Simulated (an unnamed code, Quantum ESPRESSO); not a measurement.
# Charging Ru(0001), 4 layers, part 2 of 6

How does the Fermi level of Ru(0001), 4 layers move as charge is added against a counter-electrode?

Quantum ESPRESSO 7.5; plane-wave DFT, LDA, GBRV ultrasoft pseudopotentials; geometry by the unnamed code with PAW datasets.

So far. Step 2 (Relaxation with the unnamed code): The relaxation lowers the energy by 3 meV an atom. Held were the atoms numbered 1 and 2; the forces quoted are those on the free ones.

## Step 3: Ground state: charge -0.0189 e

ESM with bc3 puts vacuum below and a metal electrode at the cell's upper end, z = c/2, which holds the counter charge and sets the zero of potential. tot_charge counts missing electrons, so a negative value adds electrons. The energies and forces that the log prints for charged cells are not used here.

Level of this step: plane-wave DFT, LDA, GBRV ultrasoft pseudopotentials (Quantum ESPRESSO 7.5).

Contents of q0.in:

```
&control
  prefix = 'q0'
  outdir = './out'
  pseudo_dir = './pseudo'
  calculation = 'scf'
  tprnfor = .true.
/
&system
  ibrav = 0
  nat = 4
  ntyp = 1
  ecutwfc = 40
  ecutrho = 200
  occupations = 'smearing'
  smearing = 'mv'
  degauss = 0.02
  assume_isolated = 'esm'
  esm_bc = 'bc3'
  tot_charge = -0.0189
/
&electrons
  conv_thr = 1e-08
  mixing_beta = 0.4
  electron_maxstep = 120
  mixing_mode = 'local-TF'
/
ATOMIC_SPECIES
  Ru  101.0700  ru_lda_v1.2.uspp.F.UPF
CELL_PARAMETERS angstrom
  2.69999999998962 0.00000000000000 0.00000000000000
  1.34999999999481 2.33826859020899 0.00000000000000
  0.00000000000000 0.00000000000000 21.41520000000000
ATOMIC_POSITIONS crystal
  Ru  0.666666666667 0.666666666667 -0.032226133169
  Ru  0.000000000000 0.000000000000 0.067628175931
  Ru  0.666666666667 0.666666666667 0.168306142572
  Ru  -0.000000000000 -0.000000000000 0.265705157414
K_POINTS automatic
  12 12 1 0 0 0
```

On the command line:

```
> OMP_NUM_THREADS=1 mpirun -n 4 pw.x -nk 4 -in q0.in > q0.out
```

The log of the run:

```text
Program PWSCF v.7.5 starts
[citation notice left out]

     Parallel version (MPI & OpenMP), running on       4 processor cores
     Number of MPI processes:                 4
     Threads/MPI process:                     1

     MPI processes distributed on     1 nodes
[...]
Current dimensions of program PWSCF are:
     Max number of different atomic species (ntypx) = 10
     Max number of k-points (npk) =  40000
     Max angular momentum in pseudopotentials (lmaxx) =  4
     Message from routine setup:
     using ibrav=0 with symmetry is DISCOURAGED, use correct ibrav instead

     K-points division:     npool     =       4
     Subspace diagonalization in iterative solution of the eigenvalue problem:
     a serial algorithm will be used

     G-vector sticks info
     --------------------
     sticks:   dense  smooth     PW     G-vecs:    dense   smooth      PW
     Sum         361     295     91                43623    31201    5883

     Using Slab Decomposition

     bravais-lattice index     =            0
     lattice parameter (alat)  =       5.1023  a.u.
     unit-cell volume          =     912.3824 (a.u.)^3
     number of atoms/cell      =            4
     number of atomic types    =            1
     number of electrons       =        64.02
     number of Kohn-Sham states=           38
     kinetic-energy cutoff     =      40.0000  Ry
     charge density cutoff     =     200.0000  Ry
     scf convergence threshold =      1.0E-08
     mixing beta               =       0.4000
     number of iterations used =            8  local-TF  mixing
     Exchange-correlation= SLA  PZ   NOGX NOGC
                           (   1   1   0   0   0   0   0)

     Effective Screening Medium Method
     =================================
     Boundary Conditions: Vacuum-Slab-Metal
     total charge in unit cell        =  -0.0189
     grid points for fit at edges     =        4

     celldm(1)=   5.102261  celldm(2)=   0.000000  celldm(3)=   0.000000
     celldm(4)=   0.000000  celldm(5)=   0.000000  celldm(6)=   0.000000

     crystal axes: (cart. coord. in units of alat)
               a(1) = (   1.000000   0.000000   0.000000 )
               a(2) = (   0.500000   0.866025   0.000000 )
               a(3) = (   0.000000   0.000000   7.931556 )

     reciprocal axes: (cart. coord. in units 2 pi/alat)
               b(1) = (  1.000000 -0.577350  0.000000 )
               b(2) = (  0.000000  1.154701  0.000000 )
               b(3) = (  0.000000  0.000000  0.126079 )

     PseudoPot. # 1 for Ru read from file:
     ./pseudo/ru_lda_v1.2.uspp.F.UPF
     Pseudo is Ultrasoft + core correction, Zval = 16.0
     Generated by new atomic code, or converted to UPF format
     Using radial grid of  967 points,  6 beta functions with:
                l(1) =   0
                l(2) =   0
                l(3) =   1
                l(4) =   1
                l(5) =   2
                l(6) =   2
     Q(r) pseudized with  8 coefficients,  rinner =    1.300   1.300   1.300
                                                       1.300   1.300

     atomic species   valence    mass     pseudopotential
     Ru               16.00   101.07000     Ru( 1.00)

      6 Sym. Ops. (no inversion) found

   Cartesian axes

     site n.     atom                  positions (alat units)
         1        Ru     tau(   1) = (   1.0000000   0.5773503  -0.2556034  )
         2        Ru     tau(   2) = (   0.0000000   0.0000000   0.5363966  )
         3        Ru     tau(   3) = (   1.0000000   0.5773503   1.3349295  )
         4        Ru     tau(   4) = (   0.0000000   0.0000000   2.1074552  )

     number of k points=    19  Marzari-Vanderbilt smearing, width (Ry)=  0.0200
                       cart. coord. in units 2pi/alat
        k(    1) = (   0.0000000   0.0000000   0.0000000), wk =   0.0138889
        k(    2) = (   0.0000000   0.0962250   0.0000000), wk =   0.0833333
        k(    3) = (   0.0000000   0.1924501   0.0000000), wk =   0.0833333
        k(    4) = (   0.0000000   0.2886751   0.0000000), wk =   0.0833333
        k(    5) = (   0.0000000   0.3849002   0.0000000), wk =   0.0833333
        k(    6) = (   0.0000000   0.4811252   0.0000000), wk =   0.0833333
        k(    7) = (   0.0000000  -0.5773503   0.0000000), wk =   0.0416667
        k(    8) = (   0.0833333   0.1443376   0.0000000), wk =   0.0833333
        k(    9) = (   0.0833333   0.2405626   0.0000000), wk =   0.1666667
        k(   10) = (   0.0833333   0.3367877   0.0000000), wk =   0.1666667
[...]
k(   19) = (   0.3333333  -0.5773503   0.0000000), wk =   0.0277778

     Dense  grid:    43623 G-vectors     FFT dimensions: (  24,  24, 192)

     Smooth grid:    31201 G-vectors     FFT dimensions: (  24,  24, 180)

     Initial potential from superposition of free atoms

     starting charge      60.0000, renormalised to      64.0189

     negative rho (up, down):  3.010E-01 0.000E+00
     Starting wfcs are   52 randomized atomic wfcs

     Self-consistent Calculation

     iteration #  1     ecut=    40.00 Ry     beta= 0.40
     Davidson diagonalization with overlap
     ethr =  1.00E-02,  avg # of iterations =  2.2

     negative rho (up, down):  3.059E-01 0.000E+00

     total energy              =    -777.95416785 Ry
     estimated scf accuracy    <       9.82600475 Ry

     iteration #  2     ecut=    40.00 Ry     beta= 0.40
[...]
negative rho (up, down):  3.211E-01 0.000E+00

[...]
total energy              =    -777.74418336 Ry
     estimated scf accuracy    <       4.42434916 Ry

     iteration #  3     ecut=    40.00 Ry     beta= 0.40
[...]
negative rho (up, down):  3.904E-01 0.000E+00

[...]
total energy              =    -776.69584701 Ry
     estimated scf accuracy    <       3.13958198 Ry

     iteration #  4     ecut=    40.00 Ry     beta= 0.40
[...]
negative rho (up, down):  3.774E-01 0.000E+00

[...]
total energy              =    -777.25090330 Ry
     estimated scf accuracy    <       0.31294052 Ry

     iteration #  5     ecut=    40.00 Ry     beta= 0.40
[...]
c_bands:  5 eigenvalues not converged
     c_bands:  4 eigenvalues not converged
[...]
negative rho (up, down):  3.702E-01 0.000E+00

[...]
total energy              =    -777.68948334 Ry
     estimated scf accuracy    <       2.39686458 Ry

     iteration # 10     ecut=    40.00 Ry     beta= 0.40
[...]
negative rho (up, down):  3.691E-01 0.000E+00

[...]
total energy              =    -777.70217921 Ry
     estimated scf accuracy    <       1.10256795 Ry

     iteration # 11     ecut=    40.00 Ry     beta= 0.40
[...]
negative rho (up, down):  3.647E-01 0.000E+00

[...]
total energy              =    -777.62481516 Ry
     estimated scf accuracy    <       0.80837249 Ry

     iteration # 12     ecut=    40.00 Ry     beta= 0.40
[...]
negative rho (up, down):  3.612E-01 0.000E+00

[...]
total energy              =    -777.63451373 Ry
     estimated scf accuracy    <       0.83361645 Ry

[... 32 further iterations ...]
     iteration # 45     ecut=    40.00 Ry     beta= 0.40
[...]
negative rho (up, down):  2.928E-01 0.000E+00

[...]
total energy              =    -777.56967475 Ry
     estimated scf accuracy    <       0.00000559 Ry

     iteration # 46     ecut=    40.00 Ry     beta= 0.40
[...]
c_bands:  1 eigenvalues not converged
     c_bands:  1 eigenvalues not converged
[...]
negative rho (up, down):  2.927E-01 0.000E+00

[...]
total energy              =    -777.57005099 Ry
     estimated scf accuracy    <       0.00000434 Ry

     iteration # 47     ecut=    40.00 Ry     beta= 0.40
[...]
negative rho (up, down):  2.927E-01 0.000E+00

[...]
total energy              =    -777.56996178 Ry
     estimated scf accuracy    <       0.00000061 Ry

     iteration # 48     ecut=    40.00 Ry     beta= 0.40
[...]
c_bands:  1 eigenvalues not converged
     c_bands:  1 eigenvalues not converged
[...]
negative rho (up, down):  2.927E-01 0.000E+00

[...]
total energy              =    -777.56983341 Ry
     estimated scf accuracy    <       0.00000313 Ry

     iteration # 49     ecut=    40.00 Ry     beta= 0.40
[...]
negative rho (up, down):  2.927E-01 0.000E+00

[...]
total energy              =    -777.56998124 Ry
     estimated scf accuracy    <       0.00000087 Ry

     iteration # 50     ecut=    40.00 Ry     beta= 0.40
[...]
negative rho (up, down):  2.927E-01 0.000E+00

[...]
total energy              =    -777.56991982 Ry
     estimated scf accuracy    <       0.00000004 Ry

     iteration # 51     ecut=    40.00 Ry     beta= 0.40
[...]
c_bands:  4 eigenvalues not converged
     c_bands:  1 eigenvalues not converged
     c_bands:  1 eigenvalues not converged
[...]
negative rho (up, down):  2.927E-01 0.000E+00

[...]
total energy              =    -777.56986983 Ry
     estimated scf accuracy    <       0.00000028 Ry

     iteration # 52     ecut=    40.00 Ry     beta= 0.40
[...]
negative rho (up, down):  2.927E-01 0.000E+00

[...]
total energy              =    -777.56990594 Ry
     estimated scf accuracy    <       0.00000010 Ry

     iteration # 53     ecut=    40.00 Ry     beta= 0.40
[...]
negative rho (up, down):  2.927E-01 0.000E+00

[...]
total energy              =    -777.56992501 Ry
     estimated scf accuracy    <       0.00000005 Ry

     iteration # 54     ecut=    40.00 Ry     beta= 0.40
[...]
negative rho (up, down):  2.927E-01 0.000E+00

[...]
End of self-consistent calculation

          k = 0.0000 0.0000 0.0000 (  3873 PWs)   bands (ev):

   -76.8108 -76.7054 -76.3271 -76.2828 -47.2217 -46.7835 -46.4134 -46.4134
   -46.3226 -46.3226 -46.2569 -46.1264 -45.9377 -45.9377 -45.8919 -45.8919
   -11.3131 -10.1120  -9.6909  -9.3658  -6.5639  -6.5639  -6.3893  -6.3893
    -6.3702  -6.2844  -5.8187  -5.8187  -5.6916  -5.6916  -5.5304  -4.5303
    -4.5303  -3.6846  -3.5369  -3.5369  -2.7072  -2.6262

          k = 0.0000 0.0962 0.0000 (  3859 PWs)   bands (ev):

   -76.8017 -76.6990 -76.3204 -76.2759 -47.2037 -46.7858 -46.4579 -46.4285
   -46.3977 -46.3334 -46.2293 -46.1352 -45.9848 -45.9492 -45.9404 -45.9036
   -11.0639  -9.8758  -9.4793  -9.1209  -6.8355  -6.6545  -6.5442  -6.3799
    -6.3103  -6.2273  -5.9238  -5.7890  -5.6594  -5.5233  -5.4516  -4.7032
    -4.5875  -4.1290  -3.8392  -3.5961  -3.2988  -2.7124

          k = 0.0000 0.1925 0.0000 (  3859 PWs)   bands (ev):

   -76.7767 -76.6817 -76.3020 -76.2572 -47.1546 -46.8138 -46.5765 -46.5311
   -46.4690 -46.3633 -46.2111 -46.1720 -46.1042 -46.0595 -45.9805 -45.9354
   -10.4053  -9.3084  -9.0056  -8.5172  -7.3749  -7.1412  -6.9600  -6.4852
    -6.2995  -5.8968  -5.8736  -5.6674  -5.5947  -5.3180  -5.1739  -5.0311
    -4.7218  -4.4721  -4.0060  -3.6892  -2.8266  -2.7369

          k = 0.0000 0.2887 0.0000 (  3899 PWs)   bands (ev):

   -76.7418 -76.6586 -76.2769 -76.2314 -47.0933 -46.9216 -46.7487 -46.6184
   -46.5230 -46.4048 -46.3046 -46.2627 -46.1886 -46.1395 -46.0231 -45.9787
    -9.7089  -9.0136  -8.8076  -8.2200  -7.8447  -7.3917  -7.2660  -6.5298
    -6.2715  -5.9052  -5.6965  -5.4836  -5.3695  -5.3464  -4.7092  -4.4321
    -4.2788  -3.7976  -3.7310  -3.5448  -2.7559  -2.1925

          k = 0.0000 0.3849 0.0000 (  3919 PWs)   bands (ev):

   -76.7055 -76.6365 -76.2517 -76.2056 -47.0857 -47.0725 -46.8737 -46.6904
   -46.5759 -46.4486 -46.4467 -46.3792 -46.1992 -46.1691 -46.0653 -46.0216
    -9.5842  -9.3139  -9.0607  -8.5053  -8.0469  -7.8304  -7.3666  -6.1479
    -6.1011  -5.8567  -5.6495  -5.1505  -4.7744  -4.1281  -3.9686  -3.3997
    -3.3523  -3.2664  -2.9525  -2.8459  -2.6481  -2.0826

          k = 0.0000 0.4811 0.0000 (  3931 PWs)   bands (ev):

   -76.6775 -76.6215 -76.2332 -76.1866 -47.2087 -47.1488 -46.8873 -46.7725
   -46.6140 -46.5394 -46.4775 -46.4248 -46.2201 -46.1778 -46.0961 -46.0529
    -9.7588  -9.6403  -9.4428  -8.7163  -8.2525  -8.1750  -7.4947  -6.3415
    -6.2651  -5.2931  -5.1741  -5.0201  -3.8713  -3.5993  -2.8828  -2.5895
    -2.4176  -2.2948  -2.2781  -2.0116  -1.8532  -1.6856

[...]
the Fermi energy is    -3.7203 ev

!    total energy              =    -777.56986560 Ry
     estimated scf accuracy    <          4.1E-09 Ry
     smearing contrib. (-TS)   =       0.00078525 Ry
     internal energy E=F+TS    =    -777.57065085 Ry

     The total energy is F=E-TS. E is the sum of the following terms:
     one-electron contribution =  -58840.68199772 Ry
     hartree contribution      =   29403.50559047 Ry
     xc contribution           =    -102.80375102 Ry
     ewald contribution        =   28762.40950742 Ry

     convergence has been achieved in  54 iterations

     negative rho (up, down):  2.927E-01 0.000E+00

     Forces acting on atoms (cartesian axes, Ry/au):

     atom    1 type  1   force =     0.00000000    0.00000000    0.04483806
     atom    2 type  1   force =     0.00000000    0.00000000   -0.01768362
     atom    3 type  1   force =     0.00000000    0.00000000    0.00048447
     atom    4 type  1   force =     0.00000000    0.00000000   -0.02775744

     Total force =     0.055623     Total SCF correction =     0.000480

[...]
=------------------------------------------------------------------------------=
   JOB DONE.
=------------------------------------------------------------------------------=
[...]
```

Read from the output:

```
Fermi energy                                                   : -3.720 eV
vacuum line at the lower end of the cell, over the Fermi level : 5.483 eV
slope of the potential above                                   : -0.5378 eV/Å
vacuum line at the upper end of the cell, over the Fermi level : 3.721 eV
```

The potential energy, planar mean oscillates, so the rows of the table below give means over windows of 1 Å about each position, cut where the curve ends. Its maxima inside the range that stand out by 2 % of the span (Å: eV): 0.3: -1.51, 2.6: -1.59, 4.7: -2.10, 8.0: 4.94. Its minima: -0.7: -48.5, 1.4: -49.0, 3.6: -48.8, 5.7: -48.7.

Electrostatic potential energy of an electron; zero at the Fermi level. Potential energy, planar mean against z; means over each step:

```tsv
z (Å)	potential energy, planar mean (eV)
-10	5.48
-9	5.48
-8	5.48
-7	5.48
-6	5.48
-5	5.48
-4	5.46
-3	5.24
-2	2.40
-1	-28.9
0	-12.7
1	-23.6
2	-18.9
3	-16.6
4	-26.1
5	-12.9
6	-28.9
7	2.33
8	4.88
9	4.62
10	4.10
```

By routine:

```tsv
routine	calls
PWSCF	1
electrons	1
c_bands	54
cegterg	271
h_psi	1606
fftw	63260
vloc_psi	1606
mix_rho	54
sum_band	54
ffts	6356
calbec	1896
add_vuspsi	1606
h_psi:calbec	1606
s_psi	1606
```

The run needed 54 iterations to bring the estimated error under 1e-08 Ry.

Inside the slab this potential holds the local part of the pseudopotentials, which can be repulsive at the nuclei; only its value in the vacuum has a meaning of its own.

Gauss's law asks for a slope of 180.95 q/A = -0.542 eV/Å in the gap; the run gives -0.538.

## Step 4: Self-consistent run: charge -0.0095 e

The charge is stepped; where the run before has converged, its density is the start.

q1.in is the input of step 3 with these lines changed:

```diff
@@ -1,3 +1,3 @@
 &control
-  prefix = 'q0'
+  prefix = 'q1'
   outdir = './out'
@@ -18,3 +18,3 @@
   esm_bc = 'bc3'
-  tot_charge = -0.0189
+  tot_charge = -0.0095
 /
@@ -25,2 +25,3 @@
   mixing_mode = 'local-TF'
+  startingpot = 'file'
 /
```

On the command line:

```
> cp -r out/q0.save out/q1.save
> OMP_NUM_THREADS=1 mpirun -n 4 pw.x -nk 4 -in q1.in > q1.out
```

The log of the run:

```text
[banner, memory and clock lines left out]
Program PWSCF v.7.5 starts
[...]
Message from routine setup:
[...]
number of electrons       =        64.01
     number of Kohn-Sham states=           38
     kinetic-energy cutoff     =      40.0000  Ry
     charge density cutoff     =     200.0000  Ry
[...]
number of k points=    19  Marzari-Vanderbilt smearing, width (Ry)=  0.0200
[...]
Dense  grid:    43623 G-vectors     FFT dimensions: (  24,  24, 192)
[...]
The initial density is read from file :
[...]
negative rho (up, down):  2.926E-01 0.000E+00
     Starting wfcs are   52 randomized atomic wfcs
[...]
negative rho (up, down):  2.929E-01 0.000E+00
[...]
estimated scf accuracy    <       2.36403943 Ry
[...]
negative rho (up, down):  2.928E-01 0.000E+00
[...]
estimated scf accuracy    <       0.30173258 Ry
[...]
negative rho (up, down):  2.927E-01 0.000E+00
[...]
estimated scf accuracy    <       0.00525550 Ry
[...]
negative rho (up, down):  2.926E-01 0.000E+00
[...]
estimated scf accuracy    <       0.01007954 Ry
[...]
negative rho (up, down):  2.926E-01 0.000E+00
[...]
estimated scf accuracy    <       0.00277478 Ry
[...]
negative rho (up, down):  2.926E-01 0.000E+00
[...]
estimated scf accuracy    <       0.00466544 Ry
[...]
negative rho (up, down):  2.926E-01 0.000E+00
[...]
estimated scf accuracy    <       0.00484622 Ry
[...]
negative rho (up, down):  2.927E-01 0.000E+00
[...]
estimated scf accuracy    <       0.00018740 Ry
[...]
negative rho (up, down):  2.927E-01 0.000E+00
[...]
estimated scf accuracy    <       0.00198867 Ry
[...]
negative rho (up, down):  2.926E-01 0.000E+00
[...]
estimated scf accuracy    <       0.00065121 Ry
[...]
negative rho (up, down):  2.926E-01 0.000E+00
[...]
estimated scf accuracy    <       0.00091916 Ry
[...]
negative rho (up, down):  2.926E-01 0.000E+00
[...]
estimated scf accuracy    <       0.00018040 Ry
[...]
negative rho (up, down):  2.926E-01 0.000E+00
[...]
estimated scf accuracy    <       0.00019404 Ry
[...]
negative rho (up, down):  2.926E-01 0.000E+00
[...]
estimated scf accuracy    <       0.00004941 Ry
[...]
negative rho (up, down):  2.926E-01 0.000E+00
[...]
estimated scf accuracy    <       0.00001159 Ry
[...]
negative rho (up, down):  2.926E-01 0.000E+00
[...]
estimated scf accuracy    <       0.00003424 Ry
[...]
negative rho (up, down):  2.927E-01 0.000E+00
[...]
estimated scf accuracy    <       0.00003705 Ry
[...]
negative rho (up, down):  2.927E-01 0.000E+00
[...]
estimated scf accuracy    <       0.00001893 Ry
[...]
negative rho (up, down):  2.927E-01 0.000E+00
[...]
estimated scf accuracy    <       0.00001596 Ry
[...]
negative rho (up, down):  2.926E-01 0.000E+00
[...]
estimated scf accuracy    <       0.00000271 Ry
[...]
negative rho (up, down):  2.926E-01 0.000E+00
[...]
estimated scf accuracy    <       0.00000010 Ry
[...]
negative rho (up, down):  2.927E-01 0.000E+00
[...]
estimated scf accuracy    <       0.00000131 Ry
[...]
negative rho (up, down):  2.927E-01 0.000E+00
[...]
estimated scf accuracy    <       0.00000033 Ry
[...]
negative rho (up, down):  2.927E-01 0.000E+00
[...]
estimated scf accuracy    <       0.00000007 Ry
[...]
negative rho (up, down):  2.927E-01 0.000E+00
[...]
estimated scf accuracy    <       0.00000006 Ry
[...]
negative rho (up, down):  2.927E-01 0.000E+00
[...]
the Fermi energy is    -4.5661 ev
!    total energy              =    -777.56625112 Ry
     estimated scf accuracy    <          5.6E-09 Ry
     smearing contrib. (-TS)   =       0.00076459 Ry
     internal energy E=F+TS    =    -777.56701571 Ry
[...]
one-electron contribution =  -58836.71609208 Ry
     hartree contribution      =   29399.53988132 Ry
     xc contribution           =    -102.80031238 Ry
     ewald contribution        =   28762.40950742 Ry
     convergence has been achieved in  26 iterations
     negative rho (up, down):  2.927E-01 0.000E+00
[...]
Total force =     0.056000     Total SCF correction =     0.000990
[...]
```

This step gave:

```
Fermi energy                                                   : -4.566 eV
vacuum line at the lower end of the cell, over the Fermi level : 5.486 eV
slope of the potential above                                   : -0.2695 eV/Å
vacuum line at the upper end of the cell, over the Fermi level : 4.567 eV
```

The electrode's potential over the Fermi level goes from 3.721 to 4.567 eV, the far face's from 5.483 to 5.486 eV.

(Part 2 of 6 ends here.)

[Logs are printed without paths, hosts, clocks, repeated set-up lines and the standing remarks that a program may print on its own settings, such as how far it seeks lower states.]

[Hosts, paths, dates, database ids (printed as entryN), source tags and the programs' standing remarks are cut or masked in the printed files.]

[Maps of the electrostatic potential energy from the unnamed code leave out the sawtooth potential of an applied field or a dipole correction, so their vacuum need not be flat; planar profiles and work functions include it.]
